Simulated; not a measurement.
# Screening in CsPbBr3 (Pm-3m)

How strongly does CsPbBr3 (Pm-3m) screen? Routes: perturbation theory, a sum over states and the RPA step of G0W0.

Method: linear response on PBE, plane waves, PAW.

In doubt: the program warns that the response may not be converged on this k-mesh (step 2), which bears on dielectric and field responses.

## Step 1: The structure

Symmetry: Pm-3m, No. 221, cubic system. The conventional cell has a = 5.870 Å, b = 5.870 Å, c = 5.870 Å, α = 90.00°, β = 90.00°, γ = 90.00°. Nearest to Cs lie 12 Br at 4.15 Å. Pb has 6 Br at 2.94 Å nearest. Nearest to Br lie 2 Pb at 2.94 Å and 4 Cs at 4.15 Å. Farther neighbours and most contacts between anions are not listed.

The cell and positions come from the Crystallography Open Database and are kept as given unless a step says otherwise. Spin-orbit coupling is left out unless a step names it.

## Step 2: Response to a homogeneous field

ε∞ sets how strongly the crystal screens. Perturbation theory gives it with local fields and without a sum over empty bands.

This step: dielectric response by perturbation theory, PBE, plane waves, PAW; PAW set soft_1.

input.yaml

```yaml
crystal:
  lattice:
    - [5.87, 0.0, 0.0]
    - [0.0, 5.87, 0.0]
    - [0.0, 0.0, 5.87]
  atoms:
    - { symbol: Cs, position: [0.0, 0.0, 0.0] }
    - { symbol: Pb, position: [0.5, 0.5, 0.5] }
    - { symbol: Br, position: [0.0, 0.5, 0.5] }
    - { symbol: Br, position: [0.5, 0.0, 0.5] }
    - { symbol: Br, position: [0.5, 0.5, 0.0] }
kpoints:
  mp_grid: { grid: [4, 4, 4] }
hamiltonian:
  xc: pbe
  pseudopotentials: { kind: paw, paw: { folder: soft_1 } }
scf:
  occupations: { method: fixed }
dielectric: {}
```

Launch:

```
> dft run input.yaml --threads 2 --pin off --max-ram 73728MiB --backend cuda --events-out ev --progress --plain --runs-dir out --devices 1 --max-vram 13GiB
```

Numbers of over 12 decimals in the logs are rounded to 6 here.

Output:

```text
GPUs: using 1 of 1 available (devices: 1).
Engine: dft, x86_64-unknown-linux-gnu
Pseudopotentials: kind: paw
Pseudopotential: Cs, paw, valence charge 9, recommended cutoff 420 eV (normal), soft_1/Cs.paw
Pseudopotential: Pb, paw, valence charge 14, recommended cutoff 420 eV (normal), soft_1/Pb.paw
Pseudopotential: Br, paw, valence charge 7, recommended cutoff 420 eV (normal), soft_1/Br.paw
Functional definition: PBE
  parameter kappa = 0.804
  parameter beta = 0.066725
  exchange = pbe_x(kappa = kappa, mu = beta*pi^2/3)
  correlation = pbe_c(beta = beta)
device memory: the entry about to start is reckoned to put 1.5 GiB on a device that reports 47.6 GiB free (of which the cap on the GPU budget leaves the run 13.0 GiB)
GPU FFT provider: cuFFT
GPU libraries: cuBLAS 13.8.2, cuFFT 12.4.0, cuSOLVER 12.3.4
Crystal: 5 atoms, lattice volume = 202.262 Å³
Basis set: ecut = 420 eV, 3911 PW (Γ), exchange–correlation on 80×80×80 points (8 copies of the dense FFT grid, shifted against one another)
Bands: 27, of which v1, the nominal top of the filled ones, is band 22 counted from 1 (21 counted from 0)
Symmetry: 48 space group operations
k-points: 18 of 64 (irreducible under 8 space group operations, time reversal used)
Non-local potential: Cs, projectors of the file, l = 0: 3, l = 1: 2, l = 2: 2, l = 3: 2
Non-local potential: Pb, projectors of the file, l = 0: 2, l = 1: 2, l = 2: 2, l = 3: 1
Non-local potential: Br, projectors of the file, l = 0: 2, l = 1: 2, l = 2: 2
PAW form: soft (Blöchl's): semilocal exchange-correlation on the pseudo side does not see the compensation charge
PAW one-centre angular grid: Cs, 194 points (default); XC on 64 Gauss nodes
PAW one-centre angular grid: Pb, 590 points (default); XC on 64 Gauss nodes
PAW one-centre angular grid: Br, 110 points (default); XC on 64 Gauss nodes
Initial density: superposition of atomic densities (chi_scale 0.1, normalization cell, long waves kept (reshape's long-wave potential 0.00 eV rms))
Initial wavefunctions: pseudopotential atomic-orbital guess
GPU buffer pool allocated for 64000 grid points (all kernels)
GPU transforms: local potential and band sums: pruned to the plane-wave sphere, on 40×40×40
Functional: x = pbe(κ = 0.804, μ = 0.219515), c = pbe(β = 0.066725)
SCF iter   1: F=—  HF=-25936.774292 eV  |F-HF|=—  |Δ(HF+E_count)|=         —  Δρ=1.93e-2  dr2=1.96e0  ethr=3.10e-3  ⟨swp⟩=4.9  Hψ=2044  notcnv=0  defer=31
preconditioner: auto → Resta (q_TF=auto, 2.116 Å⁻¹)  ε∞=2.9  [insulator: Δε(μ)=1.422 eV  Ē_g=12.320 eV  n_scr=26 (ndim 8)  ℏωp=16.9 eV  f_vac=0.010  ε∞_Penn≈2.9]
SCF iter   2: F=—  HF=-25936.107863 eV  |F-HF|=—  |Δ(HF+E_count)|=   6.66e-1  Δρ=1.01e-2  dr2=6.84e-1  ethr=3.10e-3  ⟨swp⟩=2.7  Hψ=718  notcnv=0  defer=35
SCF iter   3: F=—  HF=-25935.787603 eV  |F-HF|=—  |Δ(HF+E_count)|=   3.20e-1  Δρ=2.58e-3  dr2=1.83e-2  ethr=1.55e-3  ⟨swp⟩=3.6  Hψ=1639  notcnv=0  defer=37
SCF iter   4: F=—  HF=-25935.786839 eV  |F-HF|=—  |Δ(HF+E_count)|=   7.64e-4  Δρ=8.20e-4  dr2=2.04e-3  ethr=4.15e-5  ⟨swp⟩=2.4  Hψ=923  notcnv=0  defer=52
SCF iter   5: F=—  HF=-25935.786973 eV  |F-HF|=—  |Δ(HF+E_count)|=   1.34e-4  Δρ=1.85e-4  dr2=6.00e-5  ethr=4.63e-6  ⟨swp⟩=3.8  Hψ=940  notcnv=0  defer=52
SCF iter   6: F=—  HF=-25935.787093 eV  |F-HF|=—  |Δ(HF+E_count)|=   1.20e-4  Δρ=3.55e-5  dr2=3.61e-6  ethr=1.36e-7  ⟨swp⟩=2.0  Hψ=845  notcnv=0  defer=52
SCF iter   7: F=—  HF=-25935.787008 eV  |F-HF|=—  |Δ(HF+E_count)|=   8.54e-5  Δρ=6.36e-6  dr2=1.32e-7  ethr=8.21e-9  ⟨swp⟩=2.0  Hψ=882  notcnv=0  defer=35
SCF iter   8: F=—  HF=-25935.787008 eV  |F-HF|=—  |Δ(HF+E_count)|=   1.08e-7  Δρ=2.32e-6  dr2=1.32e-8  ethr=3.01e-10  ⟨swp⟩=2.0  Hψ=846  notcnv=0  defer=35
SCF iter   9: F=—  HF=-25935.787008 eV  |F-HF|=—  |Δ(HF+E_count)|=   1.31e-8  Δρ=3.67e-7  dr2=4.06e-10  ethr=2.99e-11  ⟨swp⟩=2.0  Hψ=864  notcnv=0  defer=35
SCF iter  10: F=-25935.787008 eV  HF=-25935.787008 eV  |F-HF|=7.28e-11  |Δ(HF+E_count)|=   1.33e-9  Δρ=6.49e-8  dr2=1.54e-11  ethr=1.00e-12  ⟨swp⟩=11.7  Hψ=2443  notcnv=0
SCF 1 converged in 10 iterations: F = -25935.787008 eV  dr2 = 1.54e-11
  greatest PAW one-centre occupation: 0.982 electrons in one spin orbital (limit 2), on the Pb atom at site 1 (counted from 0), in its partial waves of l = 2
the response reads at least the filled bands of the reference SCF and the lowest empty band at each k-point, and that SCF's band table does not vouch for those bands. The notice of the band table in this run's record says why
device memory: the entry about to start is reckoned to put 0.1 GiB on a device that reports 47.6 GiB free (of which the cap on the GPU budget leaves the run 13.0 GiB)
device memory: the entry about to start is reckoned to put 1.2 GiB on a device that reports 47.5 GiB free (of which the cap on the GPU budget leaves the run 13.0 GiB)
DFPT response loops at Γ: preconditioner auto → Resta (q_TF=auto, 2.116 Å⁻¹)  ε∞=6.3 (no band partly filled); β = 1.00, the filter's whole step (`scf.mixing.beta` (0.50) is not read by the response loops at its default; to damp them type it under 1.00, their step now; it binds the ground state too); Broyden in place of MSR1
── the response to a field inside a basis, on 8×8×8 k-points: an SCF that follows is theirs, and a resumed run solves both again ──
device memory: the entry about to start is reckoned to put 0.3 GiB on a device that reports 47.6 GiB free (of which the cap on the GPU budget leaves the run 13.0 GiB)
GPU FFT provider: cuFFT
GPU libraries: cuBLAS 13.8.2, cuFFT 12.4.0, cuSOLVER 12.3.4
Bands: 23, of which v1, the nominal top of the filled ones, is band 22 counted from 1 (21 counted from 0)
k-points: 20
Initial density: handed on by an earlier stage of this run
Initial wavefunctions: pseudopotential atomic-orbital guess (no wavefunctions were taken with the density)
GPU buffer pool allocated for 64000 grid points (all kernels)
GPU transforms: band sums: pruned to the plane-wave sphere, on 40×40×40
Eigensolver: Dense (20 Hₖ)
SCF iter   1: F=—  HF=-25935.807388 eV  |F-HF|=—  |Δ(HF+E_count)|=         —  Δρ=4.95e-4  dr2=5.22e-4  ethr=1.00e-1
preconditioner: auto → Resta (q_TF=auto, 2.116 Å⁻¹)  ε∞=3.2  [insulator: Δε(μ)=1.864 eV  Ē_g=11.458 eV  n_scr=26 (ndim 8)  ℏωp=16.9 eV  f_vac=0.049  ε∞_Penn≈3.2]
SCF iter   2: F=—  HF=-25935.807274 eV  |F-HF|=—  |Δ(HF+E_count)|=   1.14e-4  Δρ=2.37e-4  dr2=1.01e-4  ethr=1.19e-6
SCF iter   3: F=—  HF=-25935.807254 eV  |F-HF|=—  |Δ(HF+E_count)|=   1.95e-5  Δρ=3.92e-5  dr2=4.41e-6  ethr=2.30e-7
SCF iter   4: F=—  HF=-25935.807254 eV  |F-HF|=—  |Δ(HF+E_count)|=   5.40e-7  Δρ=6.59e-6  dr2=1.87e-7  ethr=1.00e-8
SCF iter   5: F=-25935.807254 eV  HF=-25935.807254 eV  |F-HF|=5.50e-9  |Δ(HF+E_count)|=   2.08e-9  Δρ=2.11e-6  dr2=1.56e-8  ethr=4.25e-10
SCF 1 converged in 5 iterations: F = -25935.807254 eV  dr2 = 1.56e-8
device memory: the entry about to start is reckoned to put 0.1 GiB (of the 0.2 GiB reckoned in all, the device holds 0.1 GiB already) on a device that reports 55.0 GiB free (of which the cap on the GPU budget leaves the run 12.9 GiB)
device memory: the entry about to start is reckoned to put 1.9 GiB on a device that reports 52.9 GiB free (of which the cap on the GPU budget leaves the run 12.8 GiB)
DFPT response loops at Γ: preconditioner auto → Resta (q_TF=auto, 2.116 Å⁻¹)  ε∞=5.7 (no band partly filled); β = 1.00, the filter's whole step (`scf.mixing.beta` (0.50) is not read by the response loops at its default; to damp them type it under 1.00, their step now; it binds the ground state too); Broyden in place of MSR1
WARN: field response: inside a basis, on 8×8×8 points, no mesh in reach settles it: take ε∞, Z* and everything formed from them with what they may err, as stated (eps_inf_uncertainty, zstar_uncertainty_e), and compare with field_mesh: kpoints on a denser kpoints.mp_grid
SCF converged after 10 iterations
Free energy (F): -25935.787008 eV
Harris-Foulkes:  -25935.787008 eV  (|F-HF|=7.28e-11)
Internal energy: -25935.787008 eV  (E = F + TS)
E sigma→0 (E₀):  -25935.787008 eV
Fermi energy:    3.886504 eV
--- Per-component energies (eV) ---
  E_band       = -238.043991
  E_kinetic    = 831.554935
  E_local      = -2554.213677  (includes V_loc(G=0)·N_el)
  E_nonlocal   = 482.325426
  E_hartree    = 946.710841
  E_xc         = -978.319387
  E_vxc        = -604.620998  (∫ρ·V_xc dr)
  E_paw        = -22391.099461  (= ΣΔE_a)
  E_vpaw       = -286.511297  (= ΣTr[D̂ρ^β])
  E_aug_tail   = -0.000013  (compensation charges beyond the density's cutoff)
  E_ewald      = -2272.745672
  E_smearing   = -0.000000  (= −TS)
  E_closure    = 0.000000  (closes the sum)
  Σ components = -25935.787008   (vs F -25935.787008, Δ=0.00e0)
--- Band table (eV; the first three rows and the last of 18) ---
  k-point 0: bands = [... 18 lower, 1.7050, 1.8245, 1.8245, 1.8245, 6.8791, 7.9670, 7.9670, 8.7219, ... 1 higher]
  k-point 1: bands = [... 18 lower, 1.6387, 1.7647, 1.7647, 1.8530, 7.4479, 8.1841, 8.3650, 8.4112, ... 1 higher]
  k-point 2: bands = [... 18 lower, 1.5756, 1.7159, 1.7159, 2.4428, 6.4601, 8.3225, 8.9372, 8.9881, ... 1 higher]
  k-point 17: bands = [... 18 lower, 2.1938, 2.1938, 2.1938, 3.8865, 5.4185, 5.4185, 5.4185, 8.3718, ... 1 higher]
--- Dielectric response (ions clamped): 3 representative field directions + reference, inside a basis on a mesh of 512 k-points (Σ response iterations 15) ---
  ε∞ (high-frequency dielectric tensor):
        4.704966     0.000000     0.000000
        0.000000     4.704966     0.000000
        0.000000     0.000000     4.704966
  Born effective charges Z* (e; rows j = field, columns β = displacement):
    site 0:
         1.33355   -0.00000   -0.00000
         0.00000    1.33355    0.00000
        -0.00000    0.00000    1.33355
    site 1:
         4.28090    0.00000    0.00000
        -0.00000    4.28090    0.00000
         0.00000    0.00000    4.28090
    site 2:
        -4.14256    0.00000    0.00000
        -0.00000   -0.73594    0.00000
        -0.00000    0.00000   -0.73594
    site 3:
        -0.73594   -0.00000    0.00000
        -0.00000   -4.14256    0.00000
        -0.00000    0.00000   -0.73594
    site 4:
        -0.73594   -0.00000   -0.00000
         0.00000   -0.73594    0.00000
        -0.00000    0.00000   -4.14256
  Z* charge neutrality: 1.130e-2 e pre-enforcement
  solved inside a basis spanned on kpoints, on 8×8×8 k-points transformed towards the longest dipole, which do not settle them: ε∞ is read to err by 4.9e-2, Z* by 1.5e-1 e (field_mesh: kpoints solves on kpoints); Z* is corrected for what the basis lacks
```

Elapsed: 27 s, on 1 × NVIDIA H100 80GB HBM3 (shared by 6 runs) with 2 threads of AMD EPYC 7R13 (Zen 3), shared host; peak memory 1.5 GiB; 26 s of CPU time.

This step gave:

```yaml
stated_error_of_eps_infinity: 0.049
```

One over ε∞ averages 0.21, somewhat under the quarter of exact exchange in PBE0.

High-frequency dielectric tensor:

```
4.70 0.00 0.00
0.00 4.70 0.00
0.00 0.00 4.70
```

Born effective charge (e), principal values of the symmetric part by kind of site:

```csv
atom,atoms with these values,low,middle,high,mean
Cs1,1,1.33,1.33,1.33,1.33
Pb2,1,4.28,4.28,4.28,4.28
Br3,3,-4.14,-0.74,-0.74,-1.87
```

In full for Br3:

```
-4.14  0.00  0.00
 0.00 -0.74  0.00
 0.00  0.00 -0.74
```

## Step 3: Independent-particle spectrum

The independent-particle spectrum shows where the oscillator strength lies, before excitons and local fields.

This step: independent-particle optics on PBE, plane waves, PAW; PAW set soft_1.

Changes to input.yaml since step 2:

```diff
@@ -18,2 +18,4 @@
   occupations: { method: fixed }
-dielectric: {}
+  n_extra_bands: 138
+output:
+  optics: { e_range: [0, 25], de: 0.1, sigma: 0.2 }
```

Output:

```text
[...]
GPUs: using 1 of 1 available (devices: 1).
[...]
GPU FFT provider: cuFFT
GPU libraries: cuBLAS 13.8.2, cuFFT 12.4.0, cuSOLVER 12.3.4
Crystal: 5 atoms, lattice volume = 202.262 Å³
Basis set: ecut = 420 eV, 3911 PW (Γ)
Bands: 160, of which v1, the nominal top of the filled ones, is band 22 counted from 1 (21 counted from 0)
Symmetry: 48 space group operations
[...]
k-points: 10 of 64
[...]
GPU buffer pool allocated for 64000 grid points (all kernels)
[...]
SCF iter   1: F=—  HF=-25936.770010 eV  |F-HF|=—  |Δ(HF+E_count)|=         —  Δρ=1.92e-2  dr2=1.90e0  ethr=3.10e-3  ⟨swp⟩=4.1  Hψ=5571  notcnv=0  defer=1324
[...]
SCF iter  10: F=-25935.787092 eV  HF=-25935.787092 eV  |F-HF|=1.09e-11  |Δ(HF+E_count)|=  1.71e-10  Δρ=1.82e-8  dr2=8.78e-13  ethr=1.00e-12  ⟨swp⟩=18.0  Hψ=18819  notcnv=0
SCF 1 converged in 10 iterations: F = -25935.787092 eV  dr2 = 8.78e-13
[...]
Optics k sum: 0 of 10 k-points
Optics k sum: 1 of 10 k-points
[...]
Optics k sum: 10 of 10 k-points
[...]
SCF converged after 10 iterations
Free energy (F): -25935.787092 eV
[...]
Internal energy: -25935.787092 eV  (E = F + TS)
E sigma→0 (E₀):  -25935.787092 eV
Fermi energy:    3.886537 eV
[...]
--- Band table (eV; the first three rows and the last of 10) ---
  k-point 0: bands = [... 18 lower, 1.7050, 1.8245, 1.8245, 1.8245, 6.8794, 7.9673, 7.9673, 8.7219, ... 134 higher]
  k-point 1: bands = [... 18 lower, 1.6388, 1.7647, 1.7647, 1.8530, 7.4481, 8.1841, 8.3652, 8.4115, ... 134 higher]
  k-point 2: bands = [... 18 lower, 1.5756, 1.7159, 1.7159, 2.4428, 6.4601, 8.3227, 8.9376, 8.9885, ... 134 higher]
  k-point 9: bands = [... 18 lower, 2.1938, 2.1938, 2.1938, 3.8865, 5.4185, 5.4185, 5.4185, 8.3718, ... 134 higher]
```

Elapsed: 21 s, on 1 × NVIDIA H100 80GB HBM3 (shared by 6 runs) with 2 threads; peak memory 1.6 GiB.

Numbers from this step:

- ε∞ without local fields (xx, yy, zz): 5.123, 5.123, 5.123
- electrons in the f-sum (xx, yy, zz): 45.45, 45.45, 45.45
- bands in the explicit sum (the static value is completed to all bands): 160

The sum gives ε∞ = 5.12 without local fields.

(Continued in part 2 of 2.)

[Paths, hosts, dates, memory and timing lines, banners, echoed tables and standing remarks are left out of the program output.]

[Logs are printed without paths, hosts, clocks, repeated set-up lines and the standing remarks that a program may print on its own settings, such as how far it seeks lower states.]

[Runs of the session that timed out or met a known fault of the program may be left out.]

[Cells called generated may have been cut or substituted from an entry of the Crystallography Open Database or the Materials Project.]

[Hosts, paths, dates, database ids (printed as entryN), source tags and the programs' standing remarks are cut or masked in the printed files.]
